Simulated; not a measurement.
## Al(111) + 4 layers Pt(111) / 5.0 Å vacuum / Al(111): current against voltage

What do a few layers of another metal do to the tunnel current? Case: Al(111) + 4 layers Pt(111) / 5.0 Å vacuum / Al(111).

Main program and level: unnamed code; plane-wave DFT, PBE, PAW files; density and current solved under bias between two reservoirs (Landauer), atoms on ideal sites.

**1. Starting point**

The cell holds 26 atoms: 22 Al and 4 Pt. Cell: a = 2.862 Å, b = 2.862 Å, c = 74.349 Å, α = 90.0°, β = 90.0°, γ = 120.0°. It derives from Al and Pt. Regions: left lead, 15 atoms (11 Al and 4 Pt); right lead, 11 atoms (11 Al). Vacuum lies along c.

**2. Under bias**

The density is solved on a 8×8 mesh with one point along the slab's normal, since vacuum closes the cell; the transmission takes a finer 18×18 mesh, because tunnelling weighs small parts of the zone. The current is taken at 300 K, and the energy step of 0.036 eV resolves that Fermi function; the density is filled with the wider smearing of 0.1 eV, which the coarser mesh needs. The outer part of each lead acts as a reservoir. Both signs of the bias are run because the two electrodes differ.

input.yaml

```yaml
crystal:
  lattice:
    - [2.862347037, 0.0, 0.0]
    - [-1.4311735185, 2.4788652485, 0.0]
    - [0.0, 0.0, 74.349044852]
  atoms:
    - { symbol: Al, position: [0.0, 0.0, 0.0941505034] }
    - { symbol: Al, position: [0.3333333333, 0.6666666667, 0.1255846203] }
    - { symbol: Al, position: [0.6666666667, 0.3333333333, 0.1570187372] }
    - { symbol: Al, position: [0.0, 0.0, 0.1884528542] }
    - { symbol: Al, position: [0.3333333333, 0.6666666667, 0.2198869711] }
    - { symbol: Al, position: [0.6666666667, 0.3333333333, 0.251321088] }
    - { symbol: Al, position: [0.0, 0.0, 0.282755205] }
    - { symbol: Al, position: [0.3333333333, 0.6666666667, 0.3141893219] }
    - { symbol: Al, position: [0.6666666667, 0.3333333333, 0.3456234388] }
    - { symbol: Al, position: [0.0, 0.0, 0.3770575557] }
    - { symbol: Al, position: [0.3333333333, 0.6666666667, 0.4084916727] }
    - { symbol: Pt, position: [0.6666666667, 0.3333333333, 0.4385014792] }
    - { symbol: Pt, position: [0.0, 0.0, 0.4670869754] }
    - { symbol: Pt, position: [0.3333333333, 0.6666666667, 0.4956724716] }
    - { symbol: Pt, position: [0.6666666667, 0.3333333333, 0.5242579678] }
    - { symbol: Al, position: [0.3333333333, 0.6666666667, 0.5915083273] }
    - { symbol: Al, position: [0.6666666667, 0.3333333333, 0.6229424443] }
    - { symbol: Al, position: [0.0, 0.0, 0.6543765612] }
    - { symbol: Al, position: [0.3333333333, 0.6666666667, 0.6858106781] }
    - { symbol: Al, position: [0.6666666667, 0.3333333333, 0.717244795] }
    - { symbol: Al, position: [0.0, 0.0, 0.748678912] }
    - { symbol: Al, position: [0.3333333333, 0.6666666667, 0.7801130289] }
    - { symbol: Al, position: [0.6666666667, 0.3333333333, 0.8115471458] }
    - { symbol: Al, position: [0.0, 0.0, 0.8429812628] }
    - { symbol: Al, position: [0.3333333333, 0.6666666667, 0.8744153797] }
    - { symbol: Al, position: [0.6666666667, 0.3333333333, 0.9058494966] }
kpoints:
  mp_grid: { grid: [8, 8, 1] }
hamiltonian:
  xc: pbe
scf:
  occupations: { method: fermi_dirac, width: 0.1 }
  max_iter: 80
output:
  current_voltage:
    leads: [[4, 5], [19, 20]]
    bias: [0.5, -0.5, 1.0, -1.0]
    kmesh: [18, 18]
    de: 0.036
    electrode_ends: [14, 15]
  write_potential: true
  write_density: true
  volumetric_format: npy
  elf: true
```

Started as:

```console
dft run input.yaml --threads 4 --pin off --max-ram 15360MiB --backend cpu --events-out ev --progress --plain --runs-dir out
```

Numbers of over 12 decimals in the logs are rounded to 6 here.

What it wrote:

```text
Engine: dft, aarch64-unknown-linux-gnu
Pseudopotentials: kind: paw
Pseudopotential: Al, paw, valence charge 3, recommended cutoff 420 eV (normal), Al.paw
Pseudopotential: Pt, paw, valence charge 18, recommended cutoff 420 eV (normal), Pt.paw
Functional definition: PBE
  parameter kappa = 0.804
  parameter beta = 0.066725
  exchange = pbe_x(kappa = kappa, mu = beta*pi^2/3)
  correlation = pbe_c(beta = beta)
Crystal: 26 atoms, lattice volume = 527.534 Å³
Basis set: ecut = 420 eV, 10353 PW (Γ)
Bands: 95, of which v1, the nominal top of the filled ones, is band 69 counted from 1 (68 counted from 0)
Symmetry: 6 space group operations
Space group: P3m1 (ITA 156), of the structure as read, at distance tolerance 8.1e-5 Å
k-points: 10 of 64 (time reversal used)
Non-local potential: Al, projectors of the file, l = 0: 2, l = 1: 2, l = 2: 1
Non-local potential: Pt, projectors of the file, l = 0: 3, l = 1: 2, l = 2: 2, l = 3: 1
PAW form: soft (Blöchl's): semilocal exchange-correlation on the pseudo side does not see the compensation charge
PAW one-centre angular grid: Al, 110 points (default); XC on 64 Gauss nodes
PAW one-centre angular grid: Pt, 590 points (default); XC on 64 Gauss nodes
Initial density: superposition of atomic densities (neutral atoms: chi_scale 0, normalization atom), corrected by the library's trained network
Initial wavefunctions: pseudopotential atomic-orbital guess
Functional: x = pbe(κ = 0.804, μ = 0.219515), c = pbe(β = 0.066725)
SCF iter   1: F=—  HF=-61916.634470 eV  |F-HF|=—  |Δ(HF+E_count)|=         —  Δρ=1.57e-2  dr2=3.29e2  ethr=1.77e-3  ⟨swp⟩=12.1  Hψ=5129  notcnv=0  defer=29
preconditioner: auto → LDOS  [metal: Δε(μ)=0.026 eV  Ē_g=6.710 eV  σ=0.100 eV  W_gap=0.06  n_scr=50 (ndim 8)  ℏωp=16.6 eV  f_vac=0.149  D(μ)=13.73/eV (n_scr^D=50)  β→1.0]
SCF iter   2: F=—  HF=-61915.945956 eV  |F-HF|=—  |Δ(HF+E_count)|=   6.89e-1  Δρ=6.66e-3  dr2=1.38e1  ethr=1.77e-3  ⟨swp⟩=2.8  Hψ=1181  notcnv=0  defer=45
SCF iter   3: F=—  HF=-61915.917169 eV  |F-HF|=—  |Δ(HF+E_count)|=   2.88e-2  Δρ=1.50e-3  dr2=2.38e-2  ethr=1.77e-3  ⟨swp⟩=1.8  Hψ=976  notcnv=0  defer=43
SCF iter   4: F=—  HF=-61915.916584 eV  |F-HF|=—  |Δ(HF+E_count)|=   5.85e-4  Δρ=6.17e-4  dr2=4.62e-3  ethr=1.73e-5  ⟨swp⟩=2.0  Hψ=1387  notcnv=0  defer=52
SCF iter   5: F=—  HF=-61915.916188 eV  |F-HF|=—  |Δ(HF+E_count)|=   3.96e-4  Δρ=1.84e-4  dr2=7.40e-4  ethr=3.35e-6  ⟨swp⟩=2.0  Hψ=1327  notcnv=0  defer=52
SCF iter   6: F=—  HF=-61915.916170 eV  |F-HF|=—  |Δ(HF+E_count)|=   1.80e-5  Δρ=1.21e-4  dr2=2.25e-4  ethr=5.36e-7  ⟨swp⟩=2.0  Hψ=1282  notcnv=0  defer=52
SCF iter   7: F=—  HF=-61915.916168 eV  |F-HF|=—  |Δ(HF+E_count)|=   2.33e-6  Δρ=5.51e-5  dr2=4.99e-5  ethr=1.63e-7  ⟨swp⟩=2.0  Hψ=1293  notcnv=0  defer=52
SCF iter   8: F=—  HF=-61915.916083 eV  |F-HF|=—  |Δ(HF+E_count)|=   8.49e-5  Δρ=2.14e-5  dr2=1.76e-5  ethr=3.62e-8  ⟨swp⟩=2.0  Hψ=1329  notcnv=0  defer=52
SCF iter   9: F=—  HF=-61915.916082 eV  |F-HF|=—  |Δ(HF+E_count)|=   8.78e-7  Δρ=1.08e-5  dr2=3.60e-6  ethr=1.28e-8  ⟨swp⟩=2.0  Hψ=1234  notcnv=0  defer=52
SCF iter  10: F=—  HF=-61915.916082 eV  |F-HF|=—  |Δ(HF+E_count)|=   7.14e-8  Δρ=3.88e-6  dr2=2.44e-7  ethr=2.61e-9  ⟨swp⟩=1.6  Hψ=976  notcnv=0  defer=52
SCF iter  11: F=-61915.916082 eV  HF=-61915.916082 eV  |F-HF|=3.94e-8  |Δ(HF+E_count)|=   1.38e-8  Δρ=1.21e-6  dr2=4.74e-8  ethr=7.25e-11  ⟨swp⟩=24.8  Hψ=4394  notcnv=0
SCF 1 converged in 11 iterations: F = -61915.916082 eV  dr2 = 4.74e-8
  greatest PAW one-centre occupation: 1.000 electrons in one spin orbital (limit 2), on the Pt atom at site 12 (counted from 0), in its partial waves of l = 0
bias +0 V, iteration  1: dr2 2.46e-1 eV, mean Fermi level 7.2950 eV
bias +0 V, iteration  2: dr2 8.35e-3 eV, mean Fermi level 7.2941 eV
bias +0 V, iteration  3: dr2 4.70e-4 eV, mean Fermi level 7.2948 eV
bias +0 V, iteration  4: dr2 8.24e-5 eV, mean Fermi level 7.2947 eV
bias +0 V, iteration  5: dr2 1.99e-5 eV, mean Fermi level 7.2946 eV
bias +0 V, iteration  6: dr2 2.45e-6 eV, mean Fermi level 7.2946 eV
bias +0 V, iteration  7: dr2 3.72e-8 eV, mean Fermi level 7.2946 eV
bias +0.5 V, iteration  1: dr2 2.37e2 eV, mean Fermi level 7.2029 eV
bias +0.5 V, iteration  2: dr2 2.26e1 eV, mean Fermi level 7.2452 eV
bias +0.5 V, iteration  3: dr2 3.68e-2 eV, mean Fermi level 7.2641 eV
bias +0.5 V, iteration  4: dr2 1.39e-3 eV, mean Fermi level 7.2663 eV
bias +0.5 V, iteration  5: dr2 6.53e-5 eV, mean Fermi level 7.2666 eV
bias +0.5 V, iteration  6: dr2 6.46e-6 eV, mean Fermi level 7.2665 eV
bias +0.5 V, iteration  7: dr2 2.73e-6 eV, mean Fermi level 7.2665 eV
bias +0.5 V, iteration  8: dr2 6.28e-7 eV, mean Fermi level 7.2665 eV
bias +0.5 V, iteration  9: dr2 3.29e-8 eV, mean Fermi level 7.2665 eV
bias -0.5 V, iteration  1: dr2 1.50e-2 eV, mean Fermi level 7.3223 eV
bias -0.5 V, iteration  2: dr2 3.83e-3 eV, mean Fermi level 7.3237 eV
bias -0.5 V, iteration  3: dr2 3.28e-4 eV, mean Fermi level 7.3239 eV
bias -0.5 V, iteration  4: dr2 6.38e-5 eV, mean Fermi level 7.3241 eV
bias -0.5 V, iteration  5: dr2 6.78e-6 eV, mean Fermi level 7.3243 eV
bias -0.5 V, iteration  6: dr2 6.40e-7 eV, mean Fermi level 7.3243 eV
bias -0.5 V, iteration  7: dr2 1.04e-7 eV, mean Fermi level 7.3243 eV
bias -0.5 V, iteration  8: dr2 2.59e-8 eV, mean Fermi level 7.3243 eV
bias +1 V, iteration  1: dr2 8.78e-2 eV, mean Fermi level 7.2357 eV
bias +1 V, iteration  2: dr2 6.51e-3 eV, mean Fermi level 7.2360 eV
bias +1 V, iteration  3: dr2 1.77e-3 eV, mean Fermi level 7.2377 eV
bias +1 V, iteration  4: dr2 5.59e-5 eV, mean Fermi level 7.2381 eV
bias +1 V, iteration  5: dr2 2.84e-5 eV, mean Fermi level 7.2383 eV
bias +1 V, iteration  6: dr2 2.03e-6 eV, mean Fermi level 7.2383 eV
bias +1 V, iteration  7: dr2 1.61e-7 eV, mean Fermi level 7.2382 eV
bias +1 V, iteration  8: dr2 5.42e-8 eV, mean Fermi level 7.2382 eV
bias -1 V, iteration  1: dr2 1.03e-1 eV, mean Fermi level 7.3509 eV
bias -1 V, iteration  2: dr2 1.36e-2 eV, mean Fermi level 7.3513 eV
bias -1 V, iteration  3: dr2 7.34e-4 eV, mean Fermi level 7.3524 eV
bias -1 V, iteration  4: dr2 3.70e-5 eV, mean Fermi level 7.3528 eV
bias -1 V, iteration  5: dr2 5.72e-6 eV, mean Fermi level 7.3530 eV
bias -1 V, iteration  6: dr2 1.94e-6 eV, mean Fermi level 7.3530 eV
bias -1 V, iteration  7: dr2 1.14e-7 eV, mean Fermi level 7.3530 eV
bias -1 V, iteration  8: dr2 6.46e-9 eV, mean Fermi level 7.3530 eV
transmission: 173 of 1665 steps passed
transmission: 337 of 1665 steps passed
[...]
transmission: 1665 of 1665 steps passed
WARN: The output density's exchange-correlation potential varies sharply where the density is thin. Do not read a vacuum level from v_tot or v_xc, or from such a field of the output density. On a cell that repeats whose density bears no net charge and no dipole along the vacuum's axis use v_es (v_loc + v_h of the components); under efield.dipole_correction with no amplitude use v_es + v_field, which holds any externa [...]
SCF converged after 11 iterations
Free energy (F): -61915.916082 eV
Harris-Foulkes:  -61915.916082 eV  (|F-HF|=3.94e-8)
Internal energy: -61915.397275 eV  (E = F + TS)
E sigma→0 (E₀):  -61915.656679 eV
Entropy (-TS):   -0.518807 eV (-19.954 meV/atom)
Fermi energy:    7.287277 eV
--- Per-component energies (eV) ---
  E_band       = -1460.542842
  E_kinetic    = 3045.554046
  E_local      = -588500.351010  (includes V_loc(G=0)·N_el)
  E_nonlocal   = 1026.818391
  E_hartree    = 293022.490994
  E_xc         = -1917.047163
  E_vxc        = -1842.749254  (∫ρ·V_xc dr)
  E_paw        = -48097.312737  (= ΣΔE_a)
  E_vpaw       = -1234.706471  (= ΣTr[D̂ρ^β])
  E_aug_tail   = 0.000745  (compensation charges beyond the density's cutoff)
  E_ewald      = 279504.449460
  E_smearing   = -0.518807  (= −TS)
  E_closure    = -0.000000  (closes the sum)
  Σ components = -61915.916082   (vs F -61915.916082, Δ=0.00e0)
--- Band table (eV; the first three rows and the last of 10) ---
  k-point 0: bands = [... 65 lower, 6.7836, 6.9824, 7.3387, 7.3387, 7.6407, 8.1793, 8.4117, 9.4367, ... 22 higher]
  k-point 1: bands = [... 65 lower, 6.9815, 7.3373, 7.3857, 7.6487, 8.4443, 8.6563, 9.3776, 9.8624, ... 22 higher]
  k-point 2: bands = [... 65 lower, 7.4854, 7.9007, 8.2405, 8.7078, 9.0786, 9.1829, 9.5002, 9.5513, ... 22 higher]
  k-point 9: bands = [... 65 lower, 6.2532, 6.4254, 6.4623, 6.4717, 6.6696, 6.7350, 6.7592, 6.7772, ... 22 higher]
--- Current–voltage curve ---
  leads      : [4, 5] from 7.00 to 30.37 and [19, 20] from 43.98 to 67.35 Å, reservoirs outside 21.87 and 52.48
  electrodes : end at 38.98 and 43.98 Å
  density    : 137 bands, filled at a thermal energy of 1.000e-1 eV; current at 300 K
  bias (V)   current (A)   every other point   every other energy   edges, levels   drop (V)   electrons moved   misfit (meV)   iterations
        +0      0.0000e0            0.0000e0             0.0000e0        0.0000e0     +0.000            0.00e0           20.8   7
      +0.5     2.6682e-6           2.2951e-6            2.6800e-6       2.3105e-8     +0.480           8.10e-3           21.0   9
      -0.5    -1.8919e-6          -2.4031e-6           -1.8932e-6      4.4005e-11     -0.485          -7.92e-3           21.8   8
        +1     5.0048e-6           4.6099e-6            5.0273e-6       1.7680e-9     +0.965           1.62e-2           21.4   8
        -1    -3.4606e-6          -3.6543e-6           -3.4669e-6      6.5709e-12     -0.974          -1.61e-2           22.8   8
  At 0 V the conductance is 4.5756e-6 S, 6.4487e13 S/m².
```

The job ended after 5.2 min (4 threads of Arm Neoverse V2, shared host; peak memory 2.1 GiB).

The column dr2 measures how far the density is from self-consistency, as an energy; F and HF (Harris–Foulkes) agree once it is small.

This step gave:

```yaml
free_energy: -61915.9161 eV
energy_at_zero_smearing: -61915.6567 eV
fermi_energy: 7.287 eV
conductance_at_0_v: 6.45e13 S/m²
conductance_at_0_v_per_cell: 0.05905 G₀
current_at_0p5_v: 2.67e-6 A
voltage_drop_at_0p5_v: 0.4804 V
current_at_minus_0p5_v: -1.89e-6 A
voltage_drop_at_minus_0p5_v: -0.4846 V
current_at_1_v: 5.00e-6 A
voltage_drop_at_1_v: 0.9648 V
current_at_minus_1_v: -3.46e-6 A
voltage_drop_at_minus_1_v: -0.9745 V
cell_area: 7.095 Å²
i_v_at_the_lowest_positive_bias_per_cell: 0.06887 G₀
```

Cell area 7.095 Å². Current through one cell, I against bias:

```csv
bias (V),"current through one cell, I (μA)"
-1.000,-3.46
-0.500,-1.89
0.000,0
0.500,2.67
1.000,5.00
```

Curves for up to five of the biases; the window between the two Fermi levels is ±V/2. Table of transmission per spin, zone mean by energy, zero at the mean Fermi level; read off at these points:

| energy (eV) | 0 V | 0.5 V | -0.5 V | 1 V | -1 V |
| --- | --- | --- | --- | --- | --- |
| -0.792 | - | - | - | 0.0685 | 0.0479 |
| -0.684 | - | - | - | 0.0693 | 0.0535 |
| -0.576 | - | - | - | 0.0518 | 0.0532 |
| -0.468 | - | 0.0413 | 0.0663 | 0.0412 | 0.0432 |
| -0.324 | - | 0.0418 | 0.0632 | 0.0657 | 0.0451 |
| -0.216 | 0.0700 | 0.0573 | 0.0577 | 0.0453 | 0.0414 |
| -0.144 | 0.0706 | 0.0567 | 0.0462 | 0.0464 | 0.0385 |
| -0.108 | 0.0659 | 0.0710 | 0.0503 | 0.0472 | 0.0388 |
| -0.072 | 0.0705 | 0.0739 | 0.0831 | 0.0493 | 0.0399 |
| 0.000 | 0.0523 | 0.0681 | 0.0430 | 0.0764 | 0.0452 |
| 0.072 | 0.0634 | 0.0858 | 0.0415 | 0.0589 | 0.0434 |
| 0.108 | 0.0499 | 0.0807 | 0.0418 | 0.0666 | 0.0437 |
| 0.144 | 0.0546 | 0.0742 | 0.0426 | 0.0787 | 0.0450 |
| 0.216 | 0.0490 | 0.0669 | 0.0442 | 0.0746 | 0.0438 |
| 0.324 | - | 0.0610 | 0.0476 | 0.0879 | 0.0449 |
| 0.468 | - | 0.0541 | 0.0489 | 0.0704 | 0.0526 |
| 0.576 | - | - | - | 0.0631 | 0.0612 |
| 0.684 | - | - | - | 0.0616 | 0.0652 |
| 0.792 | - | - | - | 0.0566 | 0.0951 |

Open channels of the leads at 0 V, zone mean against energy, zero at the Fermi level:

```csv
energy (eV),channels left,channels right
-0.288,1.28,1.24
-0.252,1.28,1.28
-0.216,1.28,1.28
-0.180,1.28,1.32
-0.144,1.35,1.35
-0.108,1.32,1.32
-0.072,1.32,1.32
-0.036,1.32,1.30
0.000,1.34,1.34
0.036,1.37,1.37
0.072,1.37,1.37
0.108,1.37,1.37
0.144,1.37,1.37
0.180,1.30,1.30
0.216,1.37,1.37
0.252,1.37,1.37
0.288,1.41,1.43
```

The Hartree potential energy less that at 0 V, planar mean by z:

| z (Å) | 0.5 V (eV) | -0.5 V (eV) | 1 V (eV) | -1 V (eV) |
| --- | --- | --- | --- | --- |
| 2.5 | 0.0827 | -0.104 | 0.166 | -0.201 |
| 5.0 | 0.199 | -0.209 | 0.397 | -0.415 |
| 7.5 | 0.222 | -0.218 | 0.443 | -0.439 |
| 10.0 | 0.221 | -0.218 | 0.443 | -0.439 |
| 12.5 | 0.220 | -0.219 | 0.440 | -0.439 |
| 15.0 | 0.219 | -0.219 | 0.437 | -0.439 |
| 17.5 | 0.218 | -0.214 | 0.435 | -0.431 |
| 20.0 | 0.217 | -0.210 | 0.433 | -0.422 |
| 22.5 | 0.216 | -0.212 | 0.432 | -0.428 |
| 25.0 | 0.216 | -0.213 | 0.431 | -0.430 |
| 27.5 | 0.217 | -0.214 | 0.432 | -0.430 |
| 30.0 | 0.217 | -0.215 | 0.432 | -0.432 |
| 32.5 | 0.213 | -0.216 | 0.429 | -0.435 |
| 35.0 | 0.215 | -0.217 | 0.432 | -0.437 |
| 37.5 | 0.213 | -0.213 | 0.427 | -0.430 |
| 40.0 | 0.202 | -0.195 | 0.404 | -0.397 |
| 42.5 | -0.209 | 0.215 | -0.414 | 0.433 |
| 45.0 | -0.266 | 0.274 | -0.532 | 0.549 |
| 47.5 | -0.262 | 0.272 | -0.529 | 0.546 |
| 50.0 | -0.265 | 0.272 | -0.534 | 0.546 |
| 52.5 | -0.264 | 0.273 | -0.533 | 0.548 |
| 55.0 | -0.263 | 0.272 | -0.526 | 0.547 |
| 57.5 | -0.273 | 0.275 | -0.546 | 0.552 |
| 60.0 | -0.278 | 0.276 | -0.555 | 0.553 |
| 62.5 | -0.278 | 0.278 | -0.555 | 0.556 |
| 65.0 | -0.276 | 0.279 | -0.551 | 0.558 |
| 67.5 | -0.278 | 0.279 | -0.554 | 0.558 |
| 70.0 | -0.245 | 0.229 | -0.491 | 0.463 |
| 72.5 | -0.131 | 0.108 | -0.260 | 0.224 |

ELF in the ca plane at fractional y = 0.333, with atoms of Al and Pt within 0.2 Å of it. It is the smooth field of the valence electrons, not physical close to the nuclei.

Ten even steps from '0' (0.06) to '9' (0.67), each cell a mean:
```
99888534788998755678764468743333322233233578
88896000488887533467764699973322211122234799
88896020388887422357754699973322110122234899
88887100588997533467764689963322211122234799
98888645788898766788764467643333322233323467
88767898767888888987664333332345433345432333
77766898766767899986554333322356433346532233
88777898777888888887664333333345433345423334
```
Columns run along c (16.0 Å, from fractional 0.32 to 0.53 of the cell), rows up along a (2.9 Å). Atoms in or near the plane, at fractional coordinates: Al at (0.35, 0.67), Pt at (0.44, 0.67), Pt at (0.52, 0.67).

Electrostatic potential energy in the ca plane at fractional y = 0.333, with atoms of Al and Pt within 0.2 Å of it. With pseudopotentials it is smooth inside the atoms' cores, unlike the true potential.

Ten even steps from '0' (-65 eV) to '9' (9 eV), each cell a mean:
```
99998777899999999999999853479999999999999633
99997787789999999999999510048999999999998300
99997898789999999999998400038999999999997200
99998787799999999999999610148999999999998400
89998777899999999998999864579998999988999754
88999989999888899988899998899976799876899988
78999999999877899987899999999875689865799999
88999988999888899988899988899977799977899988
```
Columns run along c (16.0 Å, from fractional 0.32 to 0.53 of the cell; values clipped at the 3rd and 97th percentile), rows up along a (2.9 Å). Atoms in or near the plane, at fractional coordinates: Al at (0.35, 0.67), Pt at (0.44, 0.67), Pt at (0.52, 0.67).

Valence density in the ca plane at fractional y = 0.333, with atoms of Al and Pt within 0.2 Å of it. It is the smooth field of the valence electrons, not physical close to the nuclei.

Values in units of 1e0 e/Å³, 5 rows by 16 columns, each cell a mean:
```
0.5 0.4 0.2 0.4 0.5 4.4 1.5 0.0 0.0 0.1 0.2 0.2 0.2 0.2 0.2 0.2
0.8 0.2 0.2 0.2 0.8 9.2 3.3 0.1 0.0 0.1 0.2 0.2 0.1 0.1 0.2 0.2
0.5 0.4 0.2 0.4 0.5 4.4 1.5 0.0 0.0 0.1 0.2 0.2 0.2 0.2 0.2 0.2
0.4 1.2 0.5 1.2 0.4 0.5 0.2 0.0 0.0 0.1 0.2 0.2 0.2 0.2 0.2 0.2
0.4 1.2 0.5 1.2 0.4 0.5 0.2 0.0 0.0 0.1 0.2 0.2 0.2 0.2 0.2 0.2
```
Columns run along c (16.0 Å, from fractional 0.45 to 0.67 of the cell), rows up along a (2.9 Å). Atoms in or near the plane, at fractional coordinates: Pt at (0.52, 0.67), Al at (0.62, 0.67).

The biased cycles converged, and the potential of a lead differs from one period to the next by at most 23 meV, within some hundredths of an eV as wanted.

By hand: at 1 V the transmission averages 0.0651 per spin between −V/2 and V/2, so I ≈ G0 T V = 7.748×10⁻⁵ S × 0.0651 × 1 V = 5.0e-6 A, against 5.0e-6 A from the program's sum.

**3. Differences of the sweep**

This step: plane-wave DFT, PBE, PAW files; density and current solved under bias between two reservoirs (Landauer), differences of the sweep.

dI/dV by differences against bias:

| bias (V) | dI/dV by differences (G0 a cell) |
| --- | --- |
| -0.750 | 0.0405 |
| -0.250 | 0.0488 |
| 0.250 | 0.0689 |
| 0.750 | 0.0603 |

Rectification, by row:

```
|V| (V)  I(+V) / |I(-V)|
    0.5             1.41
      1            1.446
```

[end of part 1 of 2]

[Logs are printed without paths, hosts, clocks, repeated set-up lines and the standing remarks that a program may print on its own settings, such as how far it seeks lower states.]

[Hosts, paths, dates, database ids (printed as entryN), source tags and the programs' standing remarks are cut or masked in the printed files.]
